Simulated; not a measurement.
# Gap against volume in random alloy of the monoclinic HfO2 with Si on Hf sites line, x = 0.0938 (96 atoms)

The cell holds 96 atoms: 29 Hf, 64 O and 3 Si. Its edges and angles: a = 10.171 Å, b = 10.200 Å, c = 10.658 Å, α = 89.0°, β = 99.3°, γ = 88.8°. It derives from HfO2 (monoclinic HfO2 with Si on Hf sites) and SiO2, repeated 2×2×2. The starting structure: Monoclinic HfO2 with Si on Hf sites: 96 atoms, 3 of 32 Hf sites given to Si at random, cell and internal coordinates interpolated linearly between the end members (Vegard's rule); not relaxed, displaced by a Gaussian of 0.02 Å. Lattice constants are starting values near those of PBE.

Calculated with an electronic-structure code: Kohn-Sham DFT, r2SCAN, PAW (set soft_2), plane waves; cutoff 500 eV, Γ point, fixed occupations. The relaxed cell was scaled evenly and the atoms were relaxed at each volume. The gap is that between the highest filled and the lowest empty Kohn-Sham level on the run's k-points.

| volume (Å³/atom) | gap (eV) |
| --- | --- |
| 10.225 | 4.987 |
| 10.680 | ? |
| 11.021 | 4.792 |
| 11.362 | 4.743 |
| 11.702 | 4.717 |
| 12.043 | 4.687 |

Task: Fit a straight line in ln V to the rows given and interpolate to the withheld row.

Worked fit:

A volume deformation potential makes the spacing linear in u = ln(V/V0), with V0 = 11.362 Å³ the relaxed volume; v is the spacing.

| u = ln(V/V0) | v (eV) |
| --- | --- |
| -0.105360 | 4.9871 |
| -0.0304590 | 4.7918 |
| 0 | 4.7431 |
| 0.0295595 | 4.7172 |
| 0.0582686 | 4.6873 |

With n = 5: mean u = -0.00959814, mean v = 4.7853, Σ(u − ū)² = 0.015837, Σ(u − ū)(v − v̄) = -0.029183. Slope b = -0.029183 / 0.015837 = -1.8427; intercept a = v̄ − b ū = 4.7676.

At the withheld volume u = -0.06188, and v = a + b u.

Prediction at 10.680: 4.882 eV. The run gave 4.879 eV, so the fit is high by 0.0027 eV (0.056 % of the value).

The slope, -1.84 eV, says that the spacing narrows on expansion. Among the rows given, the largest miss of the fit is at 11.021, by 0.032 eV (11 % of the range of the table).

Limits: The table spans 16 % in volume, wide for a linear law. Semilocal functionals tend to put gaps under measured ones. Only the Γ point is sampled. The mesh needn't hold the band edges. Spin–orbit coupling is left out, which matters for the levels of the heavy elements.

Wall times in the study that this comes from, which may hold more runs than are used here (r2SCAN, Hf29Si3O64, 96 atoms, k-mesh 1×1×1, cutoff 500 eV), all on 4 threads of Intel Xeon Platinum 8375C at 2.90GHz (Ice Lake), shared host:

| run | runs | wall time |
| --- | --- | --- |
| SCF and DOS | 1 | 65 s |
| relaxation of atoms | 5 | 3.6 to 5.4 min each |

[Hosts, paths, dates, database ids (printed as entryN), source tags and the programs' standing remarks are cut or masked in the printed files.]
